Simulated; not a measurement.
# Stack of 1T-SnO2 under 2H-CrSe2, upper layer turned by 180° in a perpendicular field, part 2 of 4

Wanted: the out-of-plane response of the stack of 1T-SnO2 under 2H-CrSe2, upper layer turned by 180°. A positive field points along +c.

Plane-wave DFT, PBE-D3(BJ), built-in PAW.

So far. Step 2 (Relaxing the slab): The lattice constant a goes from 3.215 to 3.201 Å.

**3. Atoms held, field 0**

A sawtooth potential applies the field, turning back in the middle of the vacuum. With the dipole correction the typed value is the field outside the slab. The induced dipole is small, so the SCF threshold is tight.

The cell differs from the one that the last finished run ended in (c 39.915 → 26.054 Å).

input.yaml

```yaml
crystal:
  lattice:
    - [3.2008712309, 0.0, 0.0]
    - [-1.6004356154, 2.7720358002, 0.0]
    - [0.0, 0.0, 26.0540749952]
  atoms:
    - { symbol: O, position: [0.6666666667, 0.3333333333, 0.345435407] }
    - { symbol: Sn, position: [0.0, 0.0, 0.3845408489] }
    - { symbol: O, position: [0.3333333333, 0.6666666667, 0.4238760581] }
    - { symbol: Se, position: [0.0, 0.0, 0.5346268536] }
    - { symbol: Cr, position: [0.3333333333, 0.6666666667, 0.5944418197] }
    - { symbol: Se, position: [0.0, 0.0, 0.654564593] }
kpoints:
  mp_grid: { grid: [18, 18, 1] }
  band_path:
    path: [[0, 0, 0], [0.5, 0, 0], [0.33333333, 0.33333333, 0], [0, 0, 0]]
    npoints: 16
hamiltonian:
  xc: pbe
  dispersion: d3bj
scf:
  occupations: { method: fermi_dirac, width: 0.05 }
  convergence: { dr2_threshold: 1.0e-10 }
efield:
  axis: 3
  dipole_correction: true
  ramp_position: 0.97
  ramp_width: 0.06
  amplitude: 0
output:
  dos: { projected: true, e_range: [-6, 5] }
  bader: true
  write_potential: true
  write_density: true
  volumetric_format: npy
  elf: true
```

Command:

```sh
$ dft run input.yaml --threads 4 --pin off --max-ram 6144MiB --backend cpu --events-out ev --progress --plain --runs-dir out
```

Numbers of over 12 decimals in the logs are rounded to 6 here.

Output:

```text
[...]
Crystal: 6 atoms, lattice volume = 231.176 Å³
Basis set: ecut = 420 eV, 4575 PW (Γ)
Bands: 44, of which v1, the nominal top of the filled ones, is band 36 counted from 1 (35 counted from 0)
Symmetry: 6 space group operations
[...]
k-points: 37 of 324 (time reversal used)
[...]
SCF iter   1: F=—  HF=-21477.362706 eV  |F-HF|=—  |Δ(HF+E_count)|=         —  Δρ=3.12e-3  dr2=1.53e-1  ethr=1.77e-3  p=0.081 e·Å  D=6.36e-2 V/Å  ΔV_dip=-1.66 eV  dr2_dipole=6.24e-2  V_vac-E_F(+/−)=4.52/6.17 eV  ⟨swp⟩=10.1  Hψ=7581  notcnv=0  defer=13
efield: sawtooth ramp at fractional position 0.9700 (set: `efield.ramp_position`, or a place that a band, a saddle search or an elastic batch's reference lends), width 0.0600; the density the first Hamiltonian is built on has a dipole p = 0.081 e·Å; the dipole correction subtracts the counter field D = 6.36e-2 V/Å, which shifts the + side's vacuum level by -1.66 eV against the − side's; the planar-averaged density in the ramp window peaks in size at 1.2e-5 e/Å³
[...]
SCF iter   2: F=—  HF=-21477.379060 eV  |F-HF|=—  |Δ(HF+E_count)|=   1.64e-2  Δρ=5.19e-3  dr2=4.53e-1  ethr=2.13e-4  p=-0.004 e·Å  D=-2.95e-3 V/Å  ΔV_dip=0.08 eV  dr2_dipole=9.90e-2  V_vac-E_F(+/−)=5.35/5.27 eV  ⟨swp⟩=3.2  Hψ=2697  notcnv=0  defer=57  recentre
[...]
SCF iter  14: F=-21477.338455 eV  HF=-21477.338455 eV  |F-HF|=6.91e-11  |Δ(HF+E_count)|=  2.58e-10  Δρ=9.90e-8  dr2=2.69e-11  ethr=1.00e-12  p=0.022 e·Å  D=1.69e-2 V/Å  ΔV_dip=-0.44 eV  dr2_dipole=3.65e-12  V_vac-E_F(+/−)=5.03/5.47 eV  ⟨swp⟩=14.7  Hψ=5253  notcnv=0
SCF 1 converged in 14 iterations: F = -21477.338455 eV  dr2 = 2.69e-11
[...]
NSCF: frozen V_eff on 49 k-points
efield: sawtooth ramp at fractional position 0.9700 (kept from the solve that this one continues, or follows in the run), width 0.0600; the density the first Hamiltonian is built on has a dipole p = 0.022 e·Å; the dipole correction subtracts the counter field D = 1.69e-2 V/Å, which shifts the + side's vacuum level by -0.44 eV against the − side's; the planar-averaged density in the ramp window peaks in size at 2.2e-6 e/Å³
[...]
SCF converged after 14 iterations
Free energy (F): -21477.338455 eV
[...]
Internal energy: -21477.338174 eV  (E = F + TS)
E sigma→0 (E₀):  -21477.338315 eV
Entropy (-TS):   -0.000280 eV (-0.047 meV/atom)
Fermi energy:    1.483767 eV
Dipole field:    D = 0.016908 V/Å  (p = 0.021601 e·Å, saw-weighted, corrected)
Work function:   Φ+ = 5.0321 eV   Φ− = 5.4726 eV
Levels:          The Fermi level and band energies are counted from a zero that moves with the ramp; work functions are not
[...]
--- Band table (eV; the first three rows and the last of 37) ---
  k-point 0: bands = [... 32 lower, -0.4148, 0.3625, 0.3625, 0.9650, 1.6460, 4.1155, 4.1155, 4.2569, ... 4 higher]
  k-point 1: bands = [... 32 lower, -0.3897, 0.3077, 0.3702, 0.9997, 1.7399, 3.9117, 4.0267, 4.1355, ... 4 higher]
  k-point 2: bands = [... 32 lower, -0.3165, 0.1569, 0.3682, 1.0246, 2.0325, 3.4693, 3.5554, 3.9362, ... 4 higher]
  k-point 36: bands = [... 32 lower, -1.6268, -1.6043, -0.3810, 1.2523, 2.0169, 3.0073, 3.1056, 4.5000, ... 4 higher]
--- Bader charges: 6 sites ---
  site symbol  charge [e]  shift [e]
     0      O     -1.1856     0.0062
     1     Sn      2.3567     0.0123
     2      O     -1.1966     0.0061
     3     Se     -0.4514     0.0012
     4     Cr      0.9520     0.0024
     5     Se     -0.4752     0.0011
  estimated error of the sums over rays = 8.3e-4 e
```

It took 39 s on 4 threads of Intel Xeon Platinum 8488C (Sapphire Rapids), shared host; peak memory 0.89 GiB; 2.4 min of CPU time.

The column dr2 measures how far the density is from self-consistency, as an energy; F and HF (Harris–Foulkes) agree once it is small.

This step gave:

| Quantity | Value |
| --- | --- |
| energy at zero smearing | -21477.3383 eV |
| dipole along the normal | 0.02160 e·Å |
| gap along the path | 0.3937 eV |
| smallest direct gap along the path | 0.6810 eV |
| step between the vacuum levels | -0.4405 eV |
| ionisation energy, upper face | 5.264 eV |
| electron affinity, upper face | 4.870 eV |
| ionisation energy, lower face | 5.704 eV |
| gap, the smaller of path and mesh | 0.3937 eV |

Running mean over a fixed 2.8 Å (it still follows the layers) of the planar mean; the ramp of the sawtooth is left out. Table of electron's electrostatic potential energy less the Fermi level by z:

| z (Å) | electron's electrostatic potential energy less the Fermi level (eV) |
| --- | --- |
| 3.5 | 5.47 |
| 4.0 | 5.47 |
| 4.5 | 5.47 |
| 5.0 | 5.47 |
| 5.5 | 5.47 |
| 6.0 | 5.46 |
| 6.5 | 5.43 |
| 7.0 | 5.19 |
| 7.5 | 3.85 |
| 8.0 | 1.19 |
| 8.5 | -1.15 |
| 9.0 | -2.98 |
| 9.5 | -5.60 |
| 10.0 | -7.20 |
| 10.5 | -5.85 |
| 11.0 | -3.28 |
| 11.5 | -1.72 |
| 12.0 | -0.560 |
| 12.5 | 0.287 |
| 13.0 | -0.241 |
| 13.5 | -2.00 |
| 14.0 | -4.37 |
| 14.5 | -6.57 |
| 15.0 | -7.20 |
| 15.5 | -7.26 |
| 16.0 | -7.18 |
| 16.5 | -6.51 |
| 17.0 | -4.26 |
| 17.5 | -1.91 |
| 18.0 | 0.0488 |
| 18.5 | 1.98 |
| 19.0 | 3.76 |
| 19.5 | 4.73 |
| 20.0 | 4.96 |
| 20.5 | 5.02 |
| 21.0 | 5.03 |
| 21.5 | 5.03 |
| 22.0 | 5.03 |
| 22.5 | 5.03 |
| 23.0 | 5.03 |

The density of states has structure finer than the step of the table below, so its rows give means over 0.25 eV, whole bins alone (the curve runs from -6 to 2.16 eV). Peaks (eV: height): -4.900: 9.53, -3.900: 7.62, -3.350: 13.2, -3.080: 16.4, -1.780: 14.4, 0.950: 9.53, 1.030: 12.2.

Density of states against energy, zero at the Fermi level of the run, which the smearing sets inside the gap; means over each step:

| energy (eV) | density of states (states/eV a cell) |
| --- | --- |
| -5.75 | 3.49 |
| -5.50 | 3.51 |
| -5.25 | 3.19 |
| -5.00 | 4.64 |
| -4.75 | 3.50 |
| -4.50 | 2.94 |
| -4.25 | 4.60 |
| -4.00 | 5.81 |
| -3.75 | 2.61 |
| -3.50 | 6.74 |
| -3.25 | 6.30 |
| -3.00 | 5.36 |
| -2.75 | 3.05 |
| -2.50 | 2.96 |
| -2.25 | 2.16 |
| -2.00 | 2.08 |
| -1.75 | 6.26 |
| -1.50 | 3.65 |
| -1.25 | 2.71 |
| -1.00 | 1.53 |
| -0.75 | 3.56 |
| -0.50 | 3.33 |
| -0.25 | 0.541 |
| 0.00 | 0 |
| 0.25 | 0.168 |
| 0.50 | 0.521 |
| 0.75 | 2.79 |
| 1.00 | 6.38 |
| 1.25 | 2.82 |
| 1.50 | 3.69 |
| 1.75 | 3.86 |
| 2.00 | 2.64 |

Projected DOS per atom over height of the atomic layer and energy from the Fermi level. Layers: O Sn O Se Cr Se from below.

Ten even steps from '0' (0.00 states/eV) to '9' (3.74 states/eV), each cell a mean:
```
000121
000151
000161
000191
000010
000000
000010
000080
000121
000222
000454
000121
000131
101111
807111
403111
202323
303101
202111
101212
101101
202101
```
Columns: height of the atomic layer (Å) from 9 to 17.1 (not evenly spaced); rows upwards: energy from the Fermi level (eV) from -5.96 to 2.14.

Electronic bands along the path, in eV, zero at the Fermi level of the run, which the smearing sets inside the gap:

| point | band 33 | band 34 | band 35 | band 36 | band 37 | band 38 | band 39 | band 40 |
| --- | --- | --- | --- | --- | --- | --- | --- | --- |
| Γ | -1.90 | -1.12 | -1.12 | -0.52 | 0.16 | 2.63 | 2.63 | 2.77 |
| halfway | -1.90 | -1.50 | -1.46 | -0.77 | 1.11 | 1.57 | 1.61 | 1.93 |
| M | -2.51 | -1.79 | -0.94 | -0.94 | 0.77 | 1.01 | 2.54 | 2.68 |
| halfway | -2.92 | -2.75 | -1.79 | -0.44 | 0.74 | 1.24 | 1.97 | 2.85 |
| K | -3.11 | -3.09 | -1.86 | -0.23 | 0.53 | 1.52 | 1.62 | 3.02 |
| halfway | -2.58 | -1.90 | -1.21 | -0.72 | 1.01 | 1.23 | 1.46 | 2.20 |
| Γ | -1.90 | -1.12 | -1.12 | -0.52 | 0.16 | 2.63 | 2.63 | 2.77 |

ELF in the ca plane at fractional y = 1.000, with atoms of Sn and Se within 0.2 Å of it. It is the smooth field of the valence electrons, not physical close to the nuclei.

Values, 5 rows by 16 columns, each cell a mean:
```
0.00 0.03 0.17 0.08 0.17 0.13 0.80 0.56 0.48 0.52 0.56 0.85 0.48 0.04 0.00 0.00
0.01 0.17 0.36 0.19 0.34 0.12 0.43 0.62 0.29 0.33 0.62 0.49 0.13 0.01 0.00 0.00
0.02 0.29 0.52 0.18 0.50 0.20 0.11 0.30 0.14 0.15 0.29 0.12 0.02 0.00 0.00 0.00
0.01 0.11 0.27 0.18 0.26 0.10 0.60 0.71 0.38 0.42 0.71 0.67 0.24 0.01 0.00 0.00
0.00 0.02 0.16 0.04 0.16 0.15 0.82 0.43 0.48 0.51 0.43 0.86 0.54 0.05 0.00 0.00
```
Columns run along c (16.0 Å, from fractional 0.26 to 0.87 of the cell), rows up along a (3.2 Å). Atoms in or near the plane, at fractional coordinates: Sn at (0.38, 0.00), Se at (0.53, 0.00), Se at (0.65, 0.00).

Valence density in the ca plane at fractional y = 1.000, with atoms of Sn and Se within 0.2 Å of it. It is the smooth field of the valence electrons, not physical close to the nuclei.

Values in e/Å³, 5 rows by 16 columns, each cell a mean:
```
 0  0  0  0  0  0  0  0  5  1  0  1  9  1  0  9
 0  0  0  0  0  0  0  0  1  0  0  0  0  0  0  1
 0  0  0  0  0  0  0  0  0  0  0  0  0  0  0  0
 0  0  0  0  0  0  0  0  1  0  0  0  1  0  0  1
 0  0  0  0  0  0  0  0  8  2  0  1 16  1  0 15
```
Columns run along c (16.0 Å, from fractional 0.06 to 0.67 of the cell), rows up along a (3.2 Å). Atoms in or near the plane, at fractional coordinates: Sn at (0.38, 0.00), Se at (0.53, 0.00), Se at (0.65, 0.00).

Electrostatic potential energy in the ca plane at fractional y = 1.000, with atoms of Sn and Se within 0.2 Å of it. With pseudopotentials it is smooth inside the atoms' cores, unlike the true potential.

Ten even steps from '0' (-17 eV) to '9' (7 eV), each cell a mean:
```
99999999999840798127898503410687103304899999
99999999999862021158999730004777510027999999
99999999999976433578999976566656665578999999
99999999999987767778999998887534678889999999
99999999999987656678999988777545677789999999
99999999999874101368999862136666642258999999
99999999999850265047899610102677301105899999
99999999999740899317898504520587114413899999
```
Columns run along c (16.0 Å, from fractional 0.17 to 0.79 of the cell; values clipped at the 3rd and 97th percentile), rows up along a (3.2 Å). Atoms in or near the plane, at fractional coordinates: Sn at (0.38, 0.00), Se at (0.53, 0.00), Se at (0.65, 0.00).

The gap is 0.39 eV, with the valence edge 5.26 eV and the conduction edge 4.87 eV under the upper vacuum level.

**4. Single point, field 0.05 V/Å**

input.yaml: that of step 3 with these lines changed.

```diff
@@ -28,6 +28,4 @@
   ramp_width: 0.06
-  amplitude: 0
+  amplitude: 0.05
 output:
-  dos: { projected: true, e_range: [-6, 5] }
-  bader: true
   write_potential: true
@@ -35,2 +33 @@
   volumetric_format: npy
-  elf: true
```

Output:

```text
[...]
Crystal: 6 atoms, lattice volume = 231.176 Å³
Basis set: ecut = 420 eV, 4575 PW (Γ)
Bands: 44, of which v1, the nominal top of the filled ones, is band 36 counted from 1 (35 counted from 0)
Symmetry: 6 space group operations
[...]
k-points: 37 of 324 (time reversal used)
[...]
k-point 0: bands = [... 32 lower, -0.3889, 0.3883, 0.3883, 0.9833, 1.6452, 4.1419, 4.1419, 4.2829, ... 4 higher]
  k-point 1: bands = [... 32 lower, -0.3638, 0.3335, 0.3956, 1.0208, 1.7363, 3.9386, 4.0523, 4.1626, ... 4 higher]
  k-point 2: bands = [... 32 lower, -0.2906, 0.1827, 0.3941, 1.0489, 2.0250, 3.4980, 3.5793, 3.9625, ... 4 higher]
  k-point 36: bands = [... 32 lower, -1.6403, -1.6065, -0.3542, 1.2782, 2.0425, 3.0336, 3.1317, 4.5264, ... 4 higher]
[key lines of the parts left out:]
SCF converged after 18 iterations
Free energy (F): -21477.340090 eV
Fermi energy:    1.495757 eV
Dipole field:    D = 0.034312 V/Å  (p = 0.043835 e·Å, saw-weighted, corrected)
```

Wall time 25 s (4 threads); peak memory 0.85 GiB.

The dipole is 0.0438 e·Å, 0.0222 e·Å from its value without field, and the gap 0.367 eV.

**5. Atoms held, field -0.05 V/Å**

input.yaml: that of step 4 with these lines changed.

```diff
@@ -28,3 +28,3 @@
   ramp_width: 0.06
-  amplitude: 0.05
+  amplitude: -0.05
 output:
```

Output:

```text
[...]
Crystal: 6 atoms, lattice volume = 231.176 Å³
Basis set: ecut = 420 eV, 4575 PW (Γ)
Bands: 44, of which v1, the nominal top of the filled ones, is band 36 counted from 1 (35 counted from 0)
Symmetry: 6 space group operations
[...]
k-points: 37 of 324 (time reversal used)
[...]
k-point 0: bands = [... 32 lower, -0.4415, 0.3359, 0.3359, 0.9455, 1.6474, 4.0882, 4.0882, 4.2300, ... 4 higher]
  k-point 1: bands = [... 32 lower, -0.4165, 0.2811, 0.3438, 0.9778, 1.7441, 3.8838, 4.0003, 4.1074, ... 4 higher]
  k-point 2: bands = [... 32 lower, -0.3433, 0.1302, 0.3414, 0.9994, 2.0405, 3.4397, 3.5307, 3.9089, ... 4 higher]
  k-point 36: bands = [... 32 lower, -1.6127, -1.6014, -0.4085, 1.2254, 1.9904, 2.9802, 3.0786, 4.4728, ... 4 higher]
[key lines of the parts left out:]
SCF converged after 17 iterations
Free energy (F): -21477.337929 eV
Fermi energy:    1.471661 eV
Dipole field:    D = -0.000439 V/Å  (p = -0.000561 e·Å, saw-weighted, corrected)
```

Run time: 22 s. Hardware: 4 threads; peak memory 0.83 GiB; 83 s of CPU time.

The dipole is -5.6e-4 e·Å, -0.0222 e·Å from its value without field, and the gap 0.422 eV.

**6. Atoms held, field 0.1 V/Å**

input.yaml: that of step 5 with these lines changed.

```diff
@@ -28,3 +28,3 @@
   ramp_width: 0.06
-  amplitude: -0.05
+  amplitude: 0.1
 output:
```

Output:

```text
[...]
Crystal: 6 atoms, lattice volume = 231.176 Å³
Basis set: ecut = 420 eV, 4575 PW (Γ)
Bands: 44, of which v1, the nominal top of the filled ones, is band 36 counted from 1 (35 counted from 0)
Symmetry: 6 space group operations
[...]
k-points: 37 of 324 (time reversal used)
[...]
k-point 0: bands = [... 32 lower, -0.3639, 0.4131, 0.4131, 1.0007, 1.6452, 4.1673, 4.1673, 4.3081, ... 4 higher]
  k-point 1: bands = [... 32 lower, -0.3388, 0.3584, 0.4201, 1.0408, 1.7334, 3.9645, 4.0770, 4.1884, ... 4 higher]
  k-point 2: bands = [... 32 lower, -0.2657, 0.2076, 0.4190, 1.0724, 2.0180, 3.5256, 3.6024, 3.9879, ... 4 higher]
  k-point 36: bands = [... 32 lower, -1.6532, -1.6080, -0.3284, 1.3033, 2.0672, 3.0590, 3.1569, 4.5520, ... 4 higher]
[key lines of the parts left out:]
SCF converged after 18 iterations
Free energy (F): -21477.342839 eV
Fermi energy:    1.507617 eV
Dipole field:    D = 0.051772 V/Å  (p = 0.066142 e·Å, saw-weighted, corrected)
```

The job ended after 24 s (4 threads; peak memory 0.86 GiB; 90 s of CPU time).

The dipole is 0.0661 e·Å, 0.0445 e·Å from its value without field, and the gap 0.342 eV.

**7. Single point, field 0.2 V/Å**

input.yaml: that of step 6 with these lines changed.

```diff
@@ -28,3 +28,3 @@
   ramp_width: 0.06
-  amplitude: 0.1
+  amplitude: 0.2
 output:
```

Output:

```text
[...]
Crystal: 6 atoms, lattice volume = 231.176 Å³
Basis set: ecut = 420 eV, 4575 PW (Γ)
Bands: 44, of which v1, the nominal top of the filled ones, is band 36 counted from 1 (35 counted from 0)
Symmetry: 6 space group operations
[...]
k-points: 37 of 324 (time reversal used)
[...]
k-point 0: bands = [... 32 lower, -0.3166, 0.4602, 0.4602, 1.0322, 1.6473, 4.2154, 4.2154, 4.3561, ... 4 higher]
  k-point 1: bands = [... 32 lower, -0.2915, 0.4054, 0.4665, 1.0780, 1.7293, 4.0133, 4.1242, 4.2367, ... 4 higher]
  k-point 2: bands = [... 32 lower, -0.2184, 0.2548, 0.4664, 1.1169, 2.0053, 3.5780, 3.6465, 4.0360, ... 4 higher]
  k-point 36: bands = [... 32 lower, -1.6774, -1.6090, -0.2790, 1.3506, 2.1140, 3.1073, 3.2047, 4.6004, ... 4 higher]
[key lines of the parts left out:]
SCF converged after 17 iterations
Free energy (F): -21477.351692 eV
Fermi energy:    1.530927 eV
Dipole field:    D = 0.086864 V/Å  (p = 0.110973 e·Å, saw-weighted, corrected)
```

Elapsed: 24 s, on 4 threads; peak memory 0.85 GiB; 88 s of CPU time.

The dipole is 0.111 e·Å, 0.0894 e·Å from its value without field, and the gap 0.297 eV.

**8. Atoms held, field 0.3 V/Å**

input.yaml: that of step 7 with these lines changed.

```diff
@@ -28,4 +28,6 @@
   ramp_width: 0.06
-  amplitude: 0.2
+  amplitude: 0.3
 output:
+  dos: { projected: true, e_range: [-6, 5] }
+  bader: true
   write_potential: true
@@ -33 +35,2 @@
   volumetric_format: npy
+  elf: true
```

Output:

```text
[...]
Crystal: 6 atoms, lattice volume = 231.176 Å³
Basis set: ecut = 420 eV, 4575 PW (Γ)
Bands: 44, of which v1, the nominal top of the filled ones, is band 36 counted from 1 (35 counted from 0)
Symmetry: 6 space group operations
[...]
k-points: 37 of 324 (time reversal used)
[...]
k-point 36: bands = [... 32 lower, -1.6993, -1.6074, -0.2328, 1.3946, 2.1573, 3.1522, 3.2491, 4.6456, ... 4 higher]
--- Bader charges: 6 sites ---
  site symbol  charge [e]  shift [e]
     0      O     -1.1946     0.0062
     1     Sn      2.3533     0.0122
     2      O     -1.1942     0.0061
     3     Se     -0.4562     0.0012
     4     Cr      0.9524     0.0024
     5     Se     -0.4607     0.0011
  estimated error of the sums over rays = 8.8e-4 e
[key lines of the parts left out:]
SCF converged after 16 iterations
Free energy (F): -21477.365043 eV
Fermi energy:    1.553618 eV
Dipole field:    D = 0.122176 V/Å  (p = 0.156087 e·Å, saw-weighted, corrected)
```

The job ended after 45 s (4 threads; peak memory 0.87 GiB; 2.9 min of CPU time).

The dipole is 0.156 e·Å, 0.134 e·Å from its value without field, and the gap 0.257 eV.

(Part 2 of 4 ends here.)

[Logs are printed without paths, hosts, clocks, repeated set-up lines and the standing remarks that a program may print on its own settings, such as how far it seeks lower states.]

[Hosts, paths, dates, database ids (printed as entryN), source tags and the programs' standing remarks are cut or masked in the printed files.]

[Maps of the electrostatic potential energy from the program leave out the sawtooth potential of an applied field or a dipole correction, so their vacuum need not be flat; planar profiles and work functions include it.]

[The density of states shown here was stored with 400 of the rows of the run's finer table, so its peaks can read low, often by over a quarter, or be missed, and its means over a window can be off by a tenth or more.]
